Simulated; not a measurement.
# Simulated STM of Ni monolayer on Ta(110), started antiferromagnetic, part 4 of 4

Aim: Tersoff-Hamann images and vacuum spectra of Ni monolayer on Ta(110), started antiferromagnetic.

Plane-wave DFT, PBE, built-in PAW (the session's first sound run).

So far, work function, upper face (eV): step 2 (relaxation, PBE) 4.06; step 3 (band densities for the images, PBE) 4.06; step 4 (another functional: hamiltonian.xc = "r2scan") 4.00.

### 5. Another functional: hamiltonian.xc = "rpbe"

This step: plane-wave DFT, RPBE, built-in PAW; Tersoff-Hamann images, but for the change named below.

The geometry is kept and the functional is RPBE; other changes against the main runs: but for the change named below files.

Input file input.yaml:

```yaml
crystal:
  lattice:
    - [4.6810468915, 0.0, 0.0]
    - [0.0, 3.31, 0.0]
    - [0.0, 0.0, 25.9821029176]
  atoms:
    - { symbol: Ta, position: [0.0, 0.0, 0.3271482692] }
    - { symbol: Ta, position: [0.5, 0.5, 0.3271482692] }
    - { symbol: Ta, position: [0.0, 0.5, 0.4172304097] }
    - { symbol: Ta, position: [0.5, 0.0, 0.4172304097] }
    - { symbol: Ta, position: [0.0, 0.0, 0.5070403834] }
    - { symbol: Ta, position: [0.5, 0.5, 0.5070403276] }
    - { symbol: Ta, position: [0.0, 0.5, 0.5973593137] }
    - { symbol: Ta, position: [0.5, 0.0, 0.5973592461] }
    - { symbol: Ni, position: [0.0, 0.0, 0.6685719263], spin: 3.0 }
    - { symbol: Ni, position: [0.5, 0.5, 0.6685719243], spin: -3.0 }
magnetization:
  spin_polarized: true
kpoints:
  mp_grid: { grid: [14, 18, 1] }
hamiltonian:
  xc: rpbe
scf:
  occupations: { method: fermi_dirac, width: 0.05 }
  convergence: { dr2_threshold: 1.0e-09 }
  n_extra_bands: 22
efield:
  axis: 3
  dipole_correction: true
  ramp_position: 0.97
  ramp_width: 0.06
output:
  band_densities: [{ e_range: [-0.4, 0] }, { e_range: [0, 0.4] }]
  write_potential: true
  write_density: true
  volumetric_format: npy
```

Launch:

```
dft run input.yaml --threads 4 --pin off --max-ram 12288MiB --backend cpu --events-out ev --progress --plain --runs-dir out
```

Numbers of over 12 decimals in the logs are rounded to 6 here.

The log of the run:

```text
[...]
Crystal: 10 atoms, lattice volume = 402.574 Å³
Basis set: ecut = 420 eV, 7923 PW (Γ)
Bands: 92, of which v1, the nominal top of the filled ones, is band 70 counted from 1 (69 counted from 0)
Symmetry: 4 space group operations
k-points: 80 of 252
[...]
Starting moments: Σ|m| = 6 μB on 2 of 10 sites
[...]
SCF iter   1: F=—  HF=-91247.834909 eV  |F-HF|=—  |Δ(HF+E_count)|=         —  Δρ=4.39e-2 (↑4.39e-2 ↓4.39e-2)  dr2=1.02e2  dr2_m=5.61e0  M=0.000 μB ∫|m|=1.724 μB  β_m=0.30  ethr=3.10e-3  p=-0.000 e·Å  D=-1.72e-7 V/Å  ΔV_dip=0.00 eV  dr2_dipole=6.91e0  V_vac-E_F(+/−)=7.45/7.45 eV  ⟨swp⟩=8.2  Hψ=64353  notcnv=0  defer=338
[...]
SCF iter  17: F=-91244.482190 eV  HF=-91244.482190 eV  |F-HF|=7.57e-10  |Δ(HF+E_count)|=  6.11e-10  Δρ=2.24e-7 (↑2.24e-7 ↓2.22e-7)  dr2=6.34e-10  dr2_m=1.50e-11  M=-0.000 μB ∫|m|=0.000 μB  ethr=1.00e-12  p=0.067 e·Å  D=3.02e-2 V/Å  ΔV_dip=-0.78 eV  dr2_dipole=4.93e-11  V_vac-E_F(+/−)=3.88/4.67 eV  ⟨swp⟩=12.0  Hψ=65787  notcnv=0
SCF 1 converged in 17 iterations: F = -91244.482190 eV  dr2 = 6.34e-10
[...]
SCF converged after 17 iterations
Magnetization: -0.0000 μB (70.0000 up, 70.0000 down)
Absolute magnetization: 0.0000 μB (∫|ρ↑−ρ↓|, with the PAW one-centre terms)
[...]
Per-site moments (μB) at R_I (Å): [(-4.325942926355683e-6, 1.182449), (4.271404442751194e-6, 1.182449), (-1.177611388308414e-6, 1.180069), (1.1613648528263895e-6, 1.180068), (-2.7723103971799124e-6, 1.180069), (2.7686881836529996e-6, 1.180068), (-8.730873023018632e-7, 1.024003), (8.620801125988169e-7, 1.024003), (5.238175030052326e-7, 1.024003), (-5.154264545857134e-7, 1.024003)]
Free energy (F): -91244.482190 eV
[...]
Internal energy: -91244.379810 eV  (E = F + TS)
E sigma→0 (E₀):  -91244.431000 eV
Entropy (-TS):   -0.102380 eV (-10.238 meV/atom)
Fermi energy:    5.341579 eV
Dipole field:    D = 0.030206 V/Å  (p = 0.067202 e·Å, saw-weighted, corrected)
Work function:   Φ+ = 3.8840 eV   Φ− = 4.6688 eV
[...]
--- Band table (eV; the first three rows and the last of 160) ---
  k-point 0 ↑: bands = [... 66 lower, 5.0938, 5.6094, 5.7551, 5.8211, 5.8719, 6.0534, 6.2226, 6.5312, ... 18 higher]
  k-point 1 ↑: bands = [... 66 lower, 5.0851, 5.5289, 5.6685, 5.7413, 5.8427, 6.0825, 6.1576, 6.5465, ... 18 higher]
  k-point 2 ↑: bands = [... 66 lower, 5.0611, 5.3363, 5.3398, 5.7064, 5.7535, 6.0310, 6.1606, 6.5107, ... 18 higher]
  k-point 79 ↓: bands = [... 66 lower, 5.0652, 5.0652, 5.3885, 5.3885, 5.9329, 5.9329, 6.2289, 6.2289, ... 18 higher]
--- Band densities, each state counted as filled ---
  window                                       electrons  max residual (eV)  cut levels
  e_range: [-0.4, 0]                 2.928571 + 2.928571             2.9e-6           0
  e_range: [0, 0.4]                  2.075397 + 2.075397             8.7e-6           0
```

The job ended after 18 min (4 threads of Arm Neoverse V2, shared host; peak memory 5.5 GiB).

This step gave:

```yaml
energy_at_zero_smearing: -91244.4310 eV
work_function_upper_face: 3.884 eV
work_function_lower_face: 4.669 eV
dipole_along_the_normal: 0.06720 e·Å
decay_constant_at_minus_0p4_v: 1.150 Å⁻¹
decay_constant_at_plus_0p4_v: 1.048 Å⁻¹
step_between_the_vacuum_levels: -0.7848 eV
```

Tip height over the top atom over a1 and a2. Constant current at the density 1.117e-04 e/Å^3, sample bias -0.4 V.

Ten even steps from '_' (2.96 Å) to '@' (3.06 Å):
```
@@@@##++--..__________..--++##@@
@@%%##++--..__________..--++##%%
%%%%**==--..............--==**%%
####**==--::::::::::::::--==**##
****++----::----==----::----++**
++++==------==++++++==------==++
==----::----++******++----::----
::::::::--==**######**==--::::::
........--==**%%%%%%**==--......
______..--++##%%@@%%##++--..____
______..--++##@@@@@@##++--..____
______..--++##@@@@@@##++--..____
______..--++##@@@@@@##++--..____
______..--++##%%@@%%##++--..____
........--==**%%%%%%**==--......
::::::::--==**######**==--::::::
==----::----++******++----::----
++++==------==++++++==------==++
****++----::----==----::----++**
####**==--::::::::::::::--==**##
%%%%**==--..............--==**%%
@@%%##++--..__________..--++##%%
@@@@##++--..__________..--++##@@
@@@@##++--..__________..--++##@@
```
Columns: a1 from 0 to 0.938; rows upwards: a2 from 0 to 0.958.

Tip height over the top atom over a1 and a2. Constant current at the density 1.117e-04 e/Å^3, sample bias -0.4 V, tip polarisation 0.4 along the up spin.

Ten even steps from '0' (2.96 Å) to '9' (3.06 Å):
```
9975310000013579
9875310000013578
8864311111113468
7764322222223467
6653323343323356
5543334555433345
4332335666533233
2222346777643222
1111346888643111
0001357898753100
0001357999753100
0001357999753100
0001357999753100
0001357898753100
1111346888643111
2222346777643222
4332335666533233
5543334555433345
6653323343323356
7764322222223467
8864311111113468
9875310000013578
9975310000013579
9975310000013579
```
Columns: a1 from 0 to 0.938; rows upwards: a2 from 0 to 0.958.

Tip height over the top atom over a1 and a2. Constant current at the density 1.002e-04 e/Å^3, sample bias +0.4 V.

Ten even steps from '_' (2.983 Å) to '@' (3.012 Å):
```
@@@@@@##**==::______::==**##@@@@
@@@@%%##**==::..__..::==**##%%@@
%%%%%%##**==--::..::--==**##%%%%
########**++==--::--==++**######
**********++++======++++********
++++++******++++++++++******++++
====++++******************++++==
::--==++**##############**++==--
..::--==**##%%%%%%%%%%##**==--::
__..::==**##%%@@@@@@%%##**==::..
____::==**##@@@@@@@@@@##**==::__
____::==**##@@@@@@@@@@##**==::__
____::==**##@@@@@@@@@@##**==::__
__..::==**##%%@@@@@@%%##**==::..
..::--==**##%%%%%%%%%%##**==--::
::--==++**##############**++==--
====++++******************++++==
++++++******++++++++++******++++
**********++++======++++********
########**++==--::--==++**######
%%%%%%##**==--::..::--==**##%%%%
@@@@%%##**==::..__..::==**##%%@@
@@@@@@##**==::______::==**##@@@@
@@@@@@##**==::______::==**##@@@@
```
Columns: a1 from 0 to 0.938; rows upwards: a2 from 0 to 0.958.

Tip height over the top atom over a1 and a2. Constant current at the density 1.002e-04 e/Å^3, sample bias +0.4 V, tip polarisation 0.4 along the up spin.

Values in Å, 22 rows by 16 columns, each cell a mean:
```
3.012 3.011 3.010 3.006 3.001 2.995 2.989 2.985 2.983 2.985 2.989 2.995 3.001 3.006 3.010 3.011
3.011 3.010 3.009 3.006 3.001 2.996 2.990 2.987 2.985 2.987 2.990 2.996 3.001 3.006 3.009 3.010
3.008 3.008 3.006 3.005 3.001 2.997 2.993 2.990 2.989 2.990 2.993 2.997 3.001 3.005 3.006 3.008
3.005 3.005 3.004 3.004 3.001 2.999 2.996 2.993 2.992 2.993 2.996 2.999 3.001 3.004 3.004 3.005
3.001 3.001 3.002 3.002 3.002 3.000 2.999 2.997 2.997 2.997 2.999 3.000 3.002 3.002 3.002 3.001
2.997 2.997 2.999 3.000 3.002 3.002 3.002 3.001 3.001 3.001 3.002 3.002 3.002 3.000 2.999 2.997
2.993 2.994 2.996 2.999 3.001 3.004 3.004 3.005 3.005 3.005 3.004 3.004 3.001 2.999 2.996 2.994
2.989 2.990 2.993 2.997 3.001 3.005 3.006 3.007 3.008 3.007 3.006 3.005 3.001 2.997 2.993 2.990
2.986 2.987 2.991 2.996 3.001 3.006 3.009 3.009 3.011 3.009 3.009 3.006 3.001 2.996 2.991 2.987
2.983 2.985 2.989 2.995 3.001 3.006 3.010 3.011 3.012 3.011 3.010 3.006 3.001 2.995 2.989 2.985
2.983 2.984 2.989 2.995 3.001 3.006 3.010 3.012 3.012 3.012 3.010 3.006 3.001 2.995 2.989 2.984
2.983 2.985 2.989 2.995 3.001 3.006 3.010 3.011 3.012 3.011 3.010 3.006 3.001 2.995 2.989 2.985
2.986 2.987 2.990 2.996 3.001 3.006 3.009 3.010 3.011 3.010 3.009 3.006 3.001 2.996 2.990 2.987
2.989 2.990 2.993 2.997 3.001 3.005 3.006 3.007 3.008 3.007 3.006 3.005 3.001 2.997 2.993 2.990
2.992 2.993 2.996 2.999 3.001 3.004 3.004 3.005 3.005 3.005 3.004 3.004 3.001 2.999 2.996 2.993
2.997 2.997 2.999 3.000 3.002 3.002 3.002 3.001 3.001 3.001 3.002 3.002 3.002 3.000 2.999 2.997
3.001 3.001 3.002 3.002 3.002 3.000 2.999 2.998 2.997 2.998 2.999 3.000 3.002 3.002 3.002 3.001
3.005 3.005 3.004 3.004 3.001 2.999 2.996 2.994 2.993 2.994 2.996 2.999 3.001 3.004 3.004 3.005
3.008 3.007 3.006 3.005 3.001 2.997 2.993 2.990 2.989 2.990 2.993 2.997 3.001 3.005 3.006 3.007
3.010 3.009 3.009 3.006 3.001 2.996 2.990 2.988 2.986 2.988 2.990 2.996 3.001 3.006 3.009 3.009
3.012 3.011 3.010 3.006 3.001 2.995 2.989 2.985 2.983 2.985 2.989 2.995 3.001 3.006 3.010 3.011
3.012 3.012 3.010 3.006 3.001 2.995 2.989 2.984 2.983 2.984 2.989 2.995 3.001 3.006 3.010 3.012
```
Columns: a1 from 0 to 0.938; rows upwards: a2 from 0 to 0.958.

The work function comes to 3.88 eV, -0.18 eV from the first level.

### 6. The same run with other settings

This step: plane-wave DFT, PBE, built-in PAW; Tersoff-Hamann images.

A run with a changed input: it repeats the earlier run that gave the images with kpoints.mp_grid.grid from [14, 18, 1] to [3, 5, 1]; its output block differs too.

input.yaml, as its differences from that of step 5:

```diff
@@ -19,5 +19,5 @@
 kpoints:
-  mp_grid: { grid: [14, 18, 1] }
+  mp_grid: { grid: [3, 5, 1] }
 hamiltonian:
-  xc: rpbe
+  xc: pbe
 scf:
```

The log of the run:

```text
[...]
Crystal: 10 atoms, lattice volume = 402.574 Å³
Basis set: ecut = 420 eV, 7923 PW (Γ)
Bands: 92, of which v1, the nominal top of the filled ones, is band 70 counted from 1 (69 counted from 0)
Symmetry: 4 space group operations
k-points: 6 of 15
[...]
Starting moments: Σ|m| = 6 μB on 2 of 10 sites
[...]
SCF iter   1: F=—  HF=-91137.098567 eV  |F-HF|=—  |Δ(HF+E_count)|=         —  Δρ=4.48e-2 (↑4.48e-2 ↓4.48e-2)  dr2=1.03e2  dr2_m=5.91e0  M=-0.001 μB ∫|m|=1.665 μB  β_m=0.30  ethr=3.10e-3  p=-0.000 e·Å  D=-1.72e-7 V/Å  ΔV_dip=0.00 eV  dr2_dipole=7.06e0  V_vac-E_F(+/−)=7.55/7.55 eV  ⟨swp⟩=8.2  Hψ=4725  notcnv=0  defer=16
[...]
SCF iter  16: F=-91133.761981 eV  HF=-91133.761981 eV  |F-HF|=2.62e-10  |Δ(HF+E_count)|=  3.06e-10  Δρ=1.42e-7 (↑1.42e-7 ↓1.37e-7)  dr2=2.65e-10  dr2_m=1.07e-11  M=-0.000 μB ∫|m|=0.000 μB  ethr=1.00e-12  p=0.058 e·Å  D=2.59e-2 V/Å  ΔV_dip=-0.67 eV  dr2_dipole=5.45e-13  V_vac-E_F(+/−)=4.12/4.79 eV  ⟨swp⟩=12.8  Hψ=5027  notcnv=0
SCF 1 converged in 16 iterations: F = -91133.761981 eV  dr2 = 2.65e-10
[...]
SCF converged after 16 iterations
Magnetization: -0.0000 μB (70.0000 up, 70.0000 down)
Absolute magnetization: 0.0000 μB (∫|ρ↑−ρ↓|, with the PAW one-centre terms)
[...]
Per-site moments (μB) at R_I (Å): [(2.1806029674771546e-6, 1.182449), (-1.3499170101212859e-6, 1.182449), (-8.470735145526818e-7, 1.180069), (7.022101332129075e-7, 1.180068), (-2.9563887813671816e-6, 1.180069), (2.3252185696708964e-6, 1.180068), (-1.25071180539069e-6, 1.024003), (4.3712159966945955e-7, 1.024003), (-2.2792580760330513e-7, 1.024003), (-7.393082031856448e-7, 1.024003)]
Free energy (F): -91133.761981 eV
[...]
Internal energy: -91133.697109 eV  (E = F + TS)
E sigma→0 (E₀):  -91133.729545 eV
Entropy (-TS):   -0.064872 eV (-6.487 meV/atom)
Fermi energy:    5.189901 eV
Dipole field:    D = 0.025917 V/Å  (p = 0.057659 e·Å, saw-weighted, corrected)
Work function:   Φ+ = 4.1191 eV   Φ− = 4.7924 eV
[...]
--- Band table (eV; the first three rows and the last of 12) ---
  k-point 0 ↑: bands = [... 66 lower, 4.9365, 5.4632, 5.5909, 5.6636, 5.7189, 5.9455, 6.0949, 6.3672, ... 18 higher]
  k-point 1 ↑: bands = [... 66 lower, 4.7955, 4.8502, 4.8543, 5.3459, 5.4914, 5.6725, 5.6918, 6.2181, ... 18 higher]
  k-point 2 ↑: bands = [... 66 lower, 4.4903, 4.5140, 4.6275, 4.7143, 4.9751, 5.5173, 5.6277, 5.6327, ... 18 higher]
  k-point 5 ↓: bands = [... 66 lower, 4.8240, 4.8413, 5.0559, 5.1028, 5.1298, 5.5693, 5.6378, 5.7527, ... 18 higher]
--- Band densities, each state counted as filled ---
  window                                       electrons  max residual (eV)  cut levels
  e_range: [-0.4, 0]                 3.800000 + 3.800000             3.0e-6           0
  e_range: [0, 0.4]                  1.600000 + 1.600000             5.8e-6           0
```

Run time: 92 s. Hardware: 4 threads; peak memory 1.3 GiB.

```
                                                   quantity  this run  earlier run  difference
                             work function, upper face (eV)     4.119        4.063       0.056
                             work function, lower face (eV)     4.792        4.785      0.0072
                              dipole along the normal (e·Å)   0.05766      0.06187     -0.0042
                             decay constant at -0.4 V (Å⁻¹)     1.211        1.181       0.030
               corrugation at -0.4 V, setpoint from 3 Å (Å)    0.1164      0.09700       0.019
corrugation at -0.4 V, setpoint from 3 Å, polarised tip (Å)    0.1164      0.09700       0.019
                             decay constant at +0.4 V (Å⁻¹)     1.050        1.079      -0.029
               corrugation at +0.4 V, setpoint from 3 Å (Å)   0.03219      0.03323     -0.0010
```

What moves beyond 0.01 in its unit (for the dipole 0.5 % and 5e-5 e·Å, for corrugations under 0.1 Å a tenth of their size): dipole along the normal (-0.00421 e·Å), work function, upper face (+0.0564 eV), decay constant at -0.4 V (+0.0303 Å⁻¹), decay constant at +0.4 V (-0.0293 Å⁻¹) and corrugation at -0.4 V, setpoint from 3 Å, polarised tip (+0.0194 Å), among others.

The change shows in the results, which are not taken further.

### 7. A changed input

An input spoilt on purpose, to show how the run answers: it repeats the earlier run that gave the images with efield.axis from 3 to 0, and scf.max_iter set to 60; its output block differs too.

input.yaml, as its differences from that of step 6:

```diff
@@ -19,3 +19,3 @@
 kpoints:
-  mp_grid: { grid: [3, 5, 1] }
+  mp_grid: { grid: [14, 18, 1] }
 hamiltonian:
@@ -26,4 +26,5 @@
   n_extra_bands: 22
+  max_iter: 60
 efield:
-  axis: 3
+  axis: 0
   dipole_correction: true
```

The log of the run:

```text
Error: invalid value for `efield.axis`: must be in [1, 3]; got 0
```

It took 0.02 s on 4 threads; peak memory 0.031 GiB.

The input was rejected at the start.

The program's message: “Error: invalid value for `efield.axis`: must be in [1, 3]; got 0”

The fault put into the input: an axis of 0, outside the range 1 to 3.

### 8. Results

* work function: 4.06 eV
* filled states, sample bias -0.05 V, setpoint the mean density at 3 Å: corrugation 0.086 Å, highest over Ni
* filled states, sample bias -0.05 V, setpoint the mean density at 5 Å: corrugation 0.0082 Å, too flat to name a site
* filled states, sample bias -0.4 V, setpoint the mean density at 3 Å: corrugation 0.097 Å, highest over Ni
* filled states, sample bias -0.4 V, setpoint the mean density at 5 Å: corrugation 0.012 Å, highest over Ni
* filled states, sample bias -1.2 V, setpoint the mean density at 3 Å: corrugation 0.10 Å, highest over Ni
* filled states, sample bias -1.2 V, setpoint the mean density at 5 Å: corrugation 0.0094 Å, too flat to name a site
* empty states, sample bias +0.05 V, setpoint the mean density at 3 Å: corrugation 0.11 Å, highest over Ni
* empty states, sample bias +0.05 V, setpoint the mean density at 5 Å: corrugation 0.013 Å, highest over Ni
* empty states, sample bias +0.4 V, setpoint the mean density at 3 Å: corrugation 0.033 Å, highest over Ni
* empty states, sample bias +0.4 V, setpoint the mean density at 5 Å: corrugation 0.0024 Å, too flat to name a site
* empty states, sample bias +1.2 V, setpoint the mean density at 3 Å: corrugation 0.052 Å, highest over Ni
* empty states, sample bias +1.2 V, setpoint the mean density at 5 Å: corrugation 0.0047 Å, too flat to name a site

In words: The bright spots lie over Ni in the filled states and over Ni in the empty states, with corrugations from 0.0024 to 0.11 Å. Between 3 and 5 Å the density falls as exp(−2κz) with κ from 1.00 to 1.20 Å⁻¹, so the current drops by a factor of 7.4 to 11 per ångström. Windows of 0.1 eV or less hold few states of the mesh, so their images are sensitive to sampling. The Tersoff-Hamann model takes an s-wave tip and leaves out forces between tip and sample. The in-plane cell was held at the value typed in, not relaxed. The magnetic order is the one reached from the typed start; other orders were not compared. Spin-orbit coupling is left out, which matters for the bands of elements this heavy.

[Logs are printed without paths, hosts, clocks, repeated set-up lines and the standing remarks that a program may print on its own settings, such as how far it seeks lower states.]

[Hosts, paths, dates, database ids (printed as entryN), source tags and the programs' standing remarks are cut or masked in the printed files.]
